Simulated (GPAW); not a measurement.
### Work function of 1T-MnSTe monolayer at several levels

The cell holds 3 atoms: 1 Te, 1 Mn and 1 S. Cell: a = 3.546 Å, b = 3.546 Å, c = 20.887 Å, α = 90.0°, β = 90.0°, γ = 120.0°. Vacuum lies along c.

* method: GPAW, PAW setups; slab in vacuum (and 2 further levels or steps)
* program: GPAW 26.7.0
* settings of one run: mode pw, cutoff 400 eV, PBE, k mesh (9, 9), fermi-dirac smearing, smearing width 0.05 eV, nbands 160, dipole on, probe 6.8 Å, vac 9 Å, collinear spin, starting moments 0 4 0 μB
* cost: 9 runs, 28 min in all on 1 thread of Arm Neoverse V1, shared host (the runs of this entry)
* notes: The relaxation of atoms and cell ran in a fully periodic cell without the dipole layer, so the atoms of this polar layer felt a small spurious field. One magnetic start was tried; another order may lie lower. The layer’s cell and atoms come from the relaxation; spin-orbit coupling and temperature are left out.
* work function, upper and lower face: 5.529 and 4.437 eV
* dipole along the normal: -0.0661 e Å

With plane waves and PBE the work function is 5.53 eV on the upper face and 4.44 eV on the lower. The two faces differ by 1.1 eV, the step that the slab's dipole makes (e p/(ε0 A) gives 1.1 eV), so the dipole layer is needed.

[Hosts, paths, dates, database ids (printed as entryN), source tags and the programs' standing remarks are cut or masked in the printed files.]
